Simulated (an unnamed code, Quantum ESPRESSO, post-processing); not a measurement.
# Calculated records

### 4 layers of LiF(001) between Al(100) leads: ballistic transmission

The cell holds 20 atoms: 12 Al, 4 F and 4 Li. Cell: a = 2.857 Å, b = 2.857 Å, c = 32.820 Å, α = 90.0°, β = 90.0°, γ = 90.0°. It derives from LiF. Regions: left lead, 6 atoms (6 Al); channel, 8 atoms (4 F and 4 Li); right lead, 6 atoms (6 Al). The structure is stacked along c, and the current runs across the ab planes.

| Item | Value |
| --- | --- |
| method | plane-wave DFT, LDA, GBRV ultrasoft pseudopotentials (and 3 further levels or steps) |
| program | Quantum ESPRESSO 7.5, the unnamed code and post-processing |
| settings of one run | cutoff 40 Ry, smearing, Marzari-Vanderbilt smearing, smearing width 0.01 Ry, SCF threshold 1.00e-7 Ry, gbrv-lda-1.5 potentials, 8×8×1 k-mesh, mpi ranks 2, pools 2, omp threads 1, 4 layers |
| notes | unnamed code finds a step of 30 meV across the lead’s period inside the junction cell: the lead is too short to be bulk-like, which bears on both codes. Points with over 2.5 times the mean carry 65 % of T, so the mean leans on few points, and the mesh was not tested. The geometry is as built, not relaxed, and the leads are short. A semilocal barrier gap is too small, so real barriers mostly pass less. |
| conductance from T at the Fermi level, a cell (G₀ = 2e²/h) | 1.0e-5 G₀ |
| conductance per area | 0.00975 S/μm² |
| lead channels per spin | 1.59 |
| the same conductance by the unnamed code | 9.7e-6 G₀ |

The junction conducts 1.0e-5 G₀ a cell at the Fermi level (LDA, GBRV ultrasoft). At the Fermi level the junction passes 6.5e-4 % of what the leads offer, the tunnelling regime.

Measured cost of this study's runs, whether or not they are used above (LDA, LiAl3F, 20 atoms), on shared hosts:

| program | run | k-mesh | cutoff | hardware | wall time |
| --- | --- | --- | --- | --- | --- |
| unnamed code | SCF and transmission | 8×8×1 | 420 eV | 2 threads of Intel Xeon Platinum 8259CL at 2.50GHz (Skylake/Cascade Lake) | 23 s |

Each time is that of one step. Some steps read the files of earlier runs, which need not all be listed here.

[Hosts, paths, dates, database ids (printed as entryN), source tags and the programs' standing remarks are cut or masked in the printed files.]

[Maps of the electrostatic potential energy from the unnamed code leave out the sawtooth potential of an applied field or a dipole correction, so their vacuum need not be flat; planar profiles and work functions include it.]
